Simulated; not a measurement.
## Al(111) with 4 thermally displaced layers, 2x2: scattering by thermal displacements

Wanted: the phonon-limited resistivity of Al at 80 K by the Landauer route. The measured value for the pure metal at this temperature is 0.245 µΩ cm (CRC Handbook of Chemistry and Physics, 84th ed., 2003, Electrical Resistivity of Pure Metals).

Method: plane-wave DFT, PBE, PAW files; ballistic transport by layer matching (Landauer), zero bias; PAW set soft_1.

### 1. The structure

The cell holds 40 atoms: 40 Al. Cell: a = 5.725 Å, b = 5.725 Å, c = 23.429 Å, α = 93.5°, β = 86.5°, γ = 120.0°. It derives from Al. Regions: lead, 24 atoms (24 Al); scattering region, 16 atoms (16 Al). The structure is stacked along c, and the current runs across the ab planes.

### 2. With 4 displaced layers

Each atom of 4 layers is moved at random, by amounts drawn from a normal law 0.0621 Å wide in each direction from the Debye model (428 K) at 80 K. The layers about the cell's end stay perfect and serve as the lead. Disorder leaves little or no symmetry, which makes such runs dear. Energies from -0.05 to 0.05 eV in steps of 0.05 eV are too few for the program's thermal sum, so it prints no conductance; for a metal the transmission near the Fermi level serves, at a fraction of the cost.

input.yaml

```yaml
crystal:
  lattice:
    - [5.7246940741, 0.0, 0.0]
    - [-2.862347037, 4.957730497, 0.0]
    - [1.4311735185, -0.8262884162, 23.3709656917]
  atoms:
    - { symbol: Al, position: [0.9916666667, 0.0083333333, 0.05] }
    - { symbol: Al, position: [0.9916666667, 0.5083333333, 0.05] }
    - { symbol: Al, position: [0.4916666667, 0.0083333333, 0.05] }
    - { symbol: Al, position: [0.4916666667, 0.5083333333, 0.05] }
    - { symbol: Al, position: [0.1416666667, 0.3583333333, 0.15] }
    - { symbol: Al, position: [0.1416666667, 0.8583333333, 0.15] }
    - { symbol: Al, position: [0.6416666667, 0.3583333333, 0.15] }
    - { symbol: Al, position: [0.6416666667, 0.8583333333, 0.15] }
    - { symbol: Al, position: [0.2916666667, 0.2083333333, 0.25] }
    - { symbol: Al, position: [0.2916666667, 0.7083333333, 0.25] }
    - { symbol: Al, position: [0.7916666667, 0.2083333333, 0.25] }
    - { symbol: Al, position: [0.7916666667, 0.7083333333, 0.25] }
    - { symbol: Al, position: [0.9500165782, 0.0759190248, 0.3532563448] }
    - { symbol: Al, position: [0.9344937823, 0.5543649017, 0.3485977666] }
    - { symbol: Al, position: [0.4471685424, 0.0579616018, 0.3519858539] }
    - { symbol: Al, position: [0.4314747541, 0.5779255979, 0.3497436017] }
    - { symbol: Al, position: [0.0983641045, 0.4064536277, 0.4489920353] }
    - { symbol: Al, position: [0.1019505282, 0.9185779709, 0.4494615043] }
    - { symbol: Al, position: [0.5946911491, 0.4165421415, 0.4476858982] }
    - { symbol: Al, position: [0.5780009888, 0.9129868493, 0.4482170687] }
    - { symbol: Al, position: [0.215927528, 0.2479228379, 0.5487567301] }
    - { symbol: Al, position: [0.2193453721, 0.7396431456, 0.5500974143] }
    - { symbol: Al, position: [0.7502745207, 0.2550817565, 0.5480228927] }
    - { symbol: Al, position: [0.7504734917, 0.7671901628, 0.549202318] }
    - { symbol: Al, position: [0.9042062387, 0.1213129406, 0.6494497347] }
    - { symbol: Al, position: [0.8849052196, 0.6128004559, 0.650658186] }
    - { symbol: Al, position: [0.3958367136, 0.0919393123, 0.6482408731] }
    - { symbol: Al, position: [0.3716455909, 0.5866553577, 0.65033617] }
    - { symbol: Al, position: [0.0416666667, 0.4583333333, 0.75] }
    - { symbol: Al, position: [0.0416666667, 0.9583333333, 0.75] }
    - { symbol: Al, position: [0.5416666667, 0.4583333333, 0.75] }
    - { symbol: Al, position: [0.5416666667, 0.9583333333, 0.75] }
    - { symbol: Al, position: [0.1916666667, 0.3083333333, 0.85] }
    - { symbol: Al, position: [0.1916666667, 0.8083333333, 0.85] }
    - { symbol: Al, position: [0.6916666667, 0.3083333333, 0.85] }
    - { symbol: Al, position: [0.6916666667, 0.8083333333, 0.85] }
    - { symbol: Al, position: [0.8416666667, 0.1583333333, 0.95] }
    - { symbol: Al, position: [0.8416666667, 0.6583333333, 0.95] }
    - { symbol: Al, position: [0.3416666667, 0.1583333333, 0.95] }
    - { symbol: Al, position: [0.3416666667, 0.6583333333, 0.95] }
kpoints:
  mp_grid: { grid: [5, 5, 1] }
hamiltonian:
  xc: pbe
  pseudopotentials: { kind: paw, paw: { folder: soft_1 } }
scf:
  occupations: { method: fermi_dirac, width: 0.1 }
output:
  transmission:
    leads: [[0, 4]]
    kmesh: [10, 10]
    e_range: [-0.05, 0.05]
    de: 0.05
  write_potential: true
  write_density: true
  volumetric_format: npy
```

Launch:

```console
> dft run input.yaml --threads 4 --pin off --max-ram 15360MiB --backend cpu --events-out ev --progress --plain --runs-dir out
```

Numbers of over 12 decimals in the logs are rounded to 6 here.

The program printed:

```text
Engine: dft, aarch64-unknown-linux-gnu
Pseudopotentials: kind: paw
Pseudopotential: Al, paw, valence charge 3, recommended cutoff 420 eV (normal), soft_1/Al.paw
Functional definition: PBE
  parameter kappa = 0.804
  parameter beta = 0.066725
  exchange = pbe_x(kappa = kappa, mu = beta*pi^2/3)
  correlation = pbe_c(beta = beta)
Crystal: 40 atoms, lattice volume = 663.303 Å³
Basis set: ecut = 420 eV, 13043 PW (Γ)
Bands: 100, of which v1, the nominal top of the filled ones, is band 60 counted from 1 (59 counted from 0)
Symmetry: 1 space group operations
Space group: P1 (ITA 1), of the structure as read, at distance tolerance 8.7e-5 Å
k-points: 13 of 25 (time reversal used)
Non-local potential: Al, projectors of the file, l = 0: 2, l = 1: 2, l = 2: 1
PAW form: soft (Blöchl's): semilocal exchange-correlation on the pseudo side does not see the compensation charge
PAW one-centre angular grid: Al, 110 points (default); XC on 64 Gauss nodes
Initial density: superposition of atomic densities (chi_scale 0.1, normalization cell)
Initial wavefunctions: pseudopotential atomic-orbital guess
Functional: x = pbe(κ = 0.804, μ = 0.219515), c = pbe(β = 0.066725)
SCF iter   1: F=—  HF=-21501.307657 eV  |F-HF|=—  |Δ(HF+E_count)|=         —  Δρ=2.28e-2  dr2=4.04e0  ethr=3.10e-3  ⟨swp⟩=6.1  Hψ=5925  notcnv=0  defer=22
preconditioner: auto → Kerker (q_TF=auto, 2.052 Å⁻¹)  [metal: Δε(μ)=0.006 eV  Ē_g=6.724 eV  σ=0.100 eV  W_gap=0.02  n_scr=86 (ndim 8)  ℏωp=15.8 eV  f_vac=0.000  D(μ)=19.68/eV (n_scr^D=138)]
SCF iter   2: F=—  HF=-21500.692473 eV  |F-HF|=—  |Δ(HF+E_count)|=   6.15e-1  Δρ=1.50e-2  dr2=1.70e0  ethr=3.10e-3  ⟨swp⟩=1.2  Hψ=1503  notcnv=0  defer=31
SCF iter   3: F=—  HF=-21499.883350 eV  |F-HF|=—  |Δ(HF+E_count)|=   8.09e-1  Δρ=8.33e-4  dr2=6.80e-3  ethr=1.41e-3  ⟨swp⟩=2.0  Hψ=1466  notcnv=0  defer=86
SCF iter   4: F=—  HF=-21499.879061 eV  |F-HF|=—  |Δ(HF+E_count)|=   4.29e-3  Δρ=1.81e-4  dr2=3.45e-4  ethr=5.67e-6  ⟨swp⟩=2.0  Hψ=1772  notcnv=0  defer=106
SCF iter   5: F=—  HF=-21499.878963 eV  |F-HF|=—  |Δ(HF+E_count)|=   9.82e-5  Δρ=2.18e-5  dr2=3.58e-6  ethr=2.88e-7  ⟨swp⟩=2.5  Hψ=2025  notcnv=0  defer=106
SCF iter   6: F=—  HF=-21499.878954 eV  |F-HF|=—  |Δ(HF+E_count)|=   8.94e-6  Δρ=4.03e-6  dr2=2.00e-7  ethr=2.99e-9  ⟨swp⟩=2.5  Hψ=1901  notcnv=0  defer=106
SCF iter   7: F=-21499.878954 eV  HF=-21499.878954 eV  |F-HF|=5.50e-9  |Δ(HF+E_count)|=   1.29e-8  Δρ=9.16e-7  dr2=1.06e-8  ethr=8.33e-11  ⟨swp⟩=13.4  Hψ=4675  notcnv=0
SCF 1 converged in 7 iterations: F = -21499.878954 eV  dr2 = 1.06e-8
  greatest PAW one-centre occupation: 0.449 electrons in one spin orbital (limit 2), on the Al atom at site 24 (counted from 0), in its partial waves of l = 0
transmission: 159 of 1508 steps passed
transmission: 306 of 1508 steps passed
[...]
transmission: 1508 of 1508 steps passed
SCF converged after 7 iterations
Free energy (F): -21499.878954 eV
Harris-Foulkes:  -21499.878954 eV  (|F-HF|=5.50e-9)
Internal energy: -21499.234132 eV  (E = F + TS)
E sigma→0 (E₀):  -21499.556543 eV
Entropy (-TS):   -0.644822 eV (-16.121 meV/atom)
Fermi energy:    7.937876 eV
--- Per-component energies (eV) ---
  E_band       = 417.020648
  E_kinetic    = 898.183588
  E_local      = 413.034211  (includes V_loc(G=0)·N_el)
  E_nonlocal   = 399.525051
  E_hartree    = 5.426992
  E_xc         = -1506.101288
  E_vxc        = -1164.961956  (∫ρ·V_xc dr)
  E_paw        = -18776.013022  (= ΣΔE_a)
  E_vpaw       = -139.614240  (= ΣTr[D̂ρ^β])
  E_aug_tail   = -0.000083  (compensation charges beyond the density's cutoff)
  E_ewald      = -2933.289581
  E_smearing   = -0.644822  (= −TS)
  E_closure    = -0.000000  (closes the sum)
  Σ components = -21499.878954   (vs F -21499.878954, Δ=0.00e0)
--- Band table (eV; the first three rows and the last of 13) ---
  k-point 0: bands = [... 56 lower, 6.2894, 6.7449, 6.7610, 6.7701, 6.7777, 7.1123, 7.1289, 7.1470, ... 36 higher]
  k-point 1: bands = [... 56 lower, 6.6715, 6.9089, 7.0473, 7.2171, 7.3654, 7.3806, 7.4909, 7.5702, ... 36 higher]
  k-point 2: bands = [... 56 lower, 7.8542, 7.9438, 8.0430, 8.0961, 8.1713, 8.1876, 8.2381, 8.3802, ... 36 higher]
  k-point 12: bands = [... 56 lower, 7.4588, 7.5323, 7.7904, 7.9692, 7.9869, 8.0158, 8.0824, 8.0974, ... 36 higher]
--- Transmission ---
  basis      : 253 plane waves across, 29 finite elements along
  points     : 52, standing for a mesh of 10 x 10
  energies   : 3 from -0.050000 to 0.050000 eV about the Fermi level, 0.050000 eV apart; the leads are filled to 0.000000 eV, and channels, transmission and decay are at 0.000000 eV
  crystal 0  : Al4, at the sites [0, 4], period 2.3371 Å, over 14.02 Å; its Hamiltonian steps by up to 4.4 meV
    offset         : up to 0.0000 Å between an atom of the period and one for which it stands
    channels       : 5.410000e0 a spin
    conductance    : none, the energies end too early or step too widely for 300 K: set another output.transmission.e_range or a lower de, or, where they end at an eighth of basis.ecutwfc, a higher one
  junction   : crystal 0 to crystal 0, 0.70 to 21.73 Å
    transmission   : 5.276005e0 a spin
    conductance    : none, the energies end too early or step too widely for 300 K: set another output.transmission.e_range or a lower de, or, where they end at an eighth of basis.ecutwfc, a higher one
```

Run time: 6.7 min. Hardware: 4 threads of Arm Neoverse V1, shared host; peak memory 1.7 GiB.

This step gave:

- free energy: -21499.8790 eV
- energy at zero smearing: -21499.5565 eV
- Fermi energy: 7.938 eV
- cell area: 28.38 Å²
- transmission per spin nearest the Fermi level: 5.276
- open channels per spin nearest the Fermi level: 5.41
- step of the lead's potential: 4.4 meV

Per spin. The transmission, zone mean by energy, zero at the Fermi level:

```tsv
energy (eV)	transmission, zone mean
-0.0500	5.18
0.0000	5.28
0.0500	5.43
```

Per spin. Open channels, zone mean, lead against energy, zero at the Fermi level:

```tsv
energy (eV)	open channels, zone mean, lead
-0.0500	5.29
0.0000	5.41
0.0500	5.59
```

Transmission over k1 and k2. At 0.0000 eV from the Fermi level.

Values, 10 rows by 10 columns:
```
4.93 5.74 5.80 4.23 5.80 5.67 4.89 2.99 3.94 2.99
3.96 5.84 4.89 6.91 6.91 4.88 5.78 3.87 3.95 3.98
3.97 4.81 6.94 6.93 6.78 6.90 6.92 4.49 3.83 2.99
4.93 5.86 6.95 6.89 5.97 5.96 6.83 6.93 5.81 4.88
3.93 5.76 4.93 6.93 5.96 6.96 5.96 6.93 4.93 5.76
4.93 4.88 5.81 6.93 6.83 5.96 5.97 6.89 6.95 5.86
3.97 2.99 3.83 4.49 6.92 6.90 6.78 6.93 6.94 4.81
3.96 3.98 3.95 3.87 5.78 4.88 6.91 6.91 4.89 5.84
4.93 2.99 3.94 2.99 4.89 5.67 5.80 4.23 5.80 5.74
3.93 4.87 3.79 3.80 4.87 3.94 4.87 3.80 3.79 4.87
```
Columns: k1 (b1) from -0.5 to 0.4; rows upwards: k2 (b2) from -0.5 to 0.4.

Open channels over k1 and k2. At 0.0000 eV from the Fermi level.

Ten even steps from '_' (3.00) to '@' (7.00):
```
++####++####++__::__
::##++@@@@++##::::::
::++@@@@@@@@@@++::__
++##@@@@####@@@@##++
::##++@@##@@##@@++##
++++##@@@@####@@@@##
::__::++@@@@@@@@@@++
::::::::##++@@@@++##
++__::__++####++####
::++::::++::++::::++
```
Columns: k1 (b1) from -0.5 to 0.4; rows upwards: k2 (b2) from -0.5 to 0.4.

Over the solved energies the transmission per spin lies between 5.18 and 5.43, out of 5.43 channels of the lead on average (up to 5.59).

### 3. With 8 displaced layers

Each atom of 8 layers is moved at random, by amounts drawn from a normal law 0.0621 Å wide in each direction from the Debye model (428 K) at 80 K. A fresh draw is used; the growth of the resistance with length is what counts.

System of this step: Al(111) with 8 thermally displaced layers, 2x2. The cell holds 56 atoms: 56 Al. Its edges and angles: a = 5.725 Å, b = 5.725 Å, c = 32.761 Å, α = 87.5°, β = 92.5°, γ = 120.0°. It derives from Al. Regions: lead, 24 atoms (24 Al); scattering region, 32 atoms (32 Al). The structure is stacked along c, and the current runs across the ab planes.

input.yaml

```yaml
crystal:
  lattice:
    - [5.7246940741, 0.0, 0.0]
    - [-2.862347037, 4.957730497, 0.0]
    - [-1.4311735185, 0.8262884162, 32.7193519684]
  atoms:
    - { symbol: Al, position: [0.005952381, 0.994047619, 0.0357142857] }
    - { symbol: Al, position: [0.005952381, 0.494047619, 0.0357142857] }
    - { symbol: Al, position: [0.505952381, 0.994047619, 0.0357142857] }
    - { symbol: Al, position: [0.505952381, 0.494047619, 0.0357142857] }
    - { symbol: Al, position: [0.1845238095, 0.3154761905, 0.1071428571] }
    - { symbol: Al, position: [0.1845238095, 0.8154761905, 0.1071428571] }
    - { symbol: Al, position: [0.6845238095, 0.3154761905, 0.1071428571] }
    - { symbol: Al, position: [0.6845238095, 0.8154761905, 0.1071428571] }
    - { symbol: Al, position: [0.3630952381, 0.1369047619, 0.1785714286] }
    - { symbol: Al, position: [0.3630952381, 0.6369047619, 0.1785714286] }
    - { symbol: Al, position: [0.8630952381, 0.1369047619, 0.1785714286] }
    - { symbol: Al, position: [0.8630952381, 0.6369047619, 0.1785714286] }
    - { symbol: Al, position: [0.0432044498, 0.9486348, 0.2526315873] }
    - { symbol: Al, position: [0.0546472988, 0.4660696681, 0.2507629124] }
    - { symbol: Al, position: [0.5438870289, 0.9414440774, 0.2511659603] }
    - { symbol: Al, position: [0.5372412477, 0.4360670443, 0.2506590711] }
    - { symbol: Al, position: [0.2222786439, 0.289696424, 0.3205947152] }
    - { symbol: Al, position: [0.2219113706, 0.7843365409, 0.3197643965] }
    - { symbol: Al, position: [0.7262337634, 0.2782904193, 0.3223638825] }
    - { symbol: Al, position: [0.7215724551, 0.7931847042, 0.3225779563] }
    - { symbol: Al, position: [0.4012363165, 0.1087126275, 0.3952496393] }
    - { symbol: Al, position: [0.4086701815, 0.5811878582, 0.3945343654] }
    - { symbol: Al, position: [0.9029508392, 0.1003326716, 0.3909453092] }
    - { symbol: Al, position: [0.9047281139, 0.5851964978, 0.3939338719] }
    - { symbol: Al, position: [0.0813915109, 0.9026646759, 0.4637111797] }
    - { symbol: Al, position: [0.0651786266, 0.4251986583, 0.4671617788] }
    - { symbol: Al, position: [0.5880206721, 0.900514291, 0.4631937851] }
    - { symbol: Al, position: [0.5950489097, 0.4422814531, 0.4650856673] }
    - { symbol: Al, position: [0.2497099806, 0.2477771022, 0.5356827229] }
    - { symbol: Al, position: [0.2492605158, 0.7347192377, 0.53644976] }
    - { symbol: Al, position: [0.7586414214, 0.2429523341, 0.5352932614] }
    - { symbol: Al, position: [0.7393400386, 0.7375720553, 0.5380055457] }
    - { symbol: Al, position: [0.4238552225, 0.0470087487, 0.6096771985] }
    - { symbol: Al, position: [0.4535107624, 0.5918789985, 0.6072615787] }
    - { symbol: Al, position: [0.9208623233, 0.0469124935, 0.6096570588] }
    - { symbol: Al, position: [0.9570654805, 0.5553914795, 0.605913924] }
    - { symbol: Al, position: [0.1142773033, 0.876582918, 0.6780575907] }
    - { symbol: Al, position: [0.1108473979, 0.3889642172, 0.6806506812] }
    - { symbol: Al, position: [0.6189606409, 0.898555215, 0.6777739858] }
    - { symbol: Al, position: [0.6027942651, 0.3605633637, 0.6758177224] }
    - { symbol: Al, position: [0.29679118, 0.2007528877, 0.7511013603] }
    - { symbol: Al, position: [0.3060972934, 0.7246496941, 0.751541863] }
    - { symbol: Al, position: [0.8017849285, 0.2071546815, 0.7486738337] }
    - { symbol: Al, position: [0.7803096445, 0.7025738535, 0.747854256] }
    - { symbol: Al, position: [0.4702380952, 0.0297619048, 0.8214285714] }
    - { symbol: Al, position: [0.4702380952, 0.5297619048, 0.8214285714] }
    - { symbol: Al, position: [0.9702380952, 0.0297619048, 0.8214285714] }
    - { symbol: Al, position: [0.9702380952, 0.5297619048, 0.8214285714] }
    - { symbol: Al, position: [0.1488095238, 0.8511904762, 0.8928571429] }
    - { symbol: Al, position: [0.1488095238, 0.3511904762, 0.8928571429] }
    - { symbol: Al, position: [0.6488095238, 0.8511904762, 0.8928571429] }
    - { symbol: Al, position: [0.6488095238, 0.3511904762, 0.8928571429] }
    - { symbol: Al, position: [0.3273809524, 0.1726190476, 0.9642857143] }
    - { symbol: Al, position: [0.3273809524, 0.6726190476, 0.9642857143] }
    - { symbol: Al, position: [0.8273809524, 0.1726190476, 0.9642857143] }
    - { symbol: Al, position: [0.8273809524, 0.6726190476, 0.9642857143] }
kpoints:
  mp_grid: { grid: [5, 5, 1] }
hamiltonian:
  xc: pbe
  pseudopotentials: { kind: paw, paw: { folder: soft_1 } }
scf:
  occupations: { method: fermi_dirac, width: 0.1 }
output:
  transmission:
    leads: [[0, 4]]
    kmesh: [10, 10]
    e_range: [-0.05, 0.05]
    de: 0.05
  write_potential: true
  write_density: true
  volumetric_format: npy
```

The program printed:

```text
[...]
Crystal: 56 atoms, lattice volume = 928.624 Å³
Basis set: ecut = 420 eV, 18271 PW (Γ)
Bands: 140, of which v1, the nominal top of the filled ones, is band 84 counted from 1 (83 counted from 0)
Symmetry: 1 space group operations
[...]
k-points: 13 of 25 (time reversal used)
[...]
SCF iter   1: F=—  HF=-30101.431115 eV  |F-HF|=—  |Δ(HF+E_count)|=         —  Δρ=2.30e-2  dr2=6.31e0  ethr=3.10e-3  ⟨swp⟩=7.2  Hψ=8795  notcnv=0  defer=38
[...]
SCF iter   7: F=-30099.339256 eV  HF=-30099.339256 eV  |F-HF|=1.49e-8  |Δ(HF+E_count)|=   7.57e-9  Δρ=1.01e-6  dr2=2.36e-8  ethr=5.95e-11  ⟨swp⟩=12.8  Hψ=7393  notcnv=0
SCF 1 converged in 7 iterations: F = -30099.339256 eV  dr2 = 2.36e-8
[...]
transmission: 222 of 2132 steps passed
transmission: 432 of 2132 steps passed
[...]
transmission: 2132 of 2132 steps passed
SCF converged after 7 iterations
Free energy (F): -30099.339256 eV
[...]
Internal energy: -30098.429656 eV  (E = F + TS)
E sigma→0 (E₀):  -30098.884456 eV
Entropy (-TS):   -0.909600 eV (-16.243 meV/atom)
Fermi energy:    7.942662 eV
[...]
--- Band table (eV; the first three rows and the last of 13) ---
  k-point 0: bands = [... 80 lower, 6.5440, 6.5625, 6.5664, 7.0758, 7.0930, 7.1177, 7.1302, 7.1534, ... 52 higher]
  k-point 1: bands = [... 80 lower, 6.9512, 7.0855, 7.1215, 7.1363, 7.1534, 7.6660, 7.6842, 7.7036, ... 52 higher]
  k-point 2: bands = [... 80 lower, 7.9911, 8.0417, 8.0975, 8.1204, 8.1790, 8.1970, 8.2353, 8.2863, ... 52 higher]
  k-point 12: bands = [... 80 lower, 7.7632, 7.9280, 7.9492, 7.9780, 7.9930, 8.0045, 8.0187, 8.0367, ... 52 higher]
--- Transmission ---
  basis      : 253 plane waves across, 41 finite elements along
  points     : 52, standing for a mesh of 10 x 10
[...]
channels       : 5.530000e0 a spin
[...]
junction   : crystal 0 to crystal 0, 0.70 to 31.08 Å
    transmission   : 5.120344e0 a spin
[...]
```

It took 9.7 min on 4 threads; peak memory 3.1 GiB; 32 min of CPU time.

This step gave:

| Property | Result |
| --- | --- |
| free energy | -30099.3393 eV |
| energy at zero smearing | -30098.8845 eV |
| Fermi energy | 7.943 eV |
| transmission per spin nearest the Fermi level | 5.120 |
| open channels per spin nearest the Fermi level | 5.53 |
| step of the lead's potential | 3.2 meV |

Per spin. Table of transmission, zone mean by energy, zero at the Fermi level:

```tsv
energy (eV)	transmission, zone mean
-0.0500	4.96
0.0000	5.12
0.0500	5.24
```

Over the solved energies the transmission per spin lies between 4.96 and 5.24, out of 5.45 channels of the lead on average (up to 5.59).

(Continued in part 2 of 2.)

[Logs are printed without paths, hosts, clocks, repeated set-up lines and the standing remarks that a program may print on its own settings, such as how far it seeks lower states.]

[Hosts, paths, dates, database ids (printed as entryN), source tags and the programs' standing remarks are cut or masked in the printed files.]
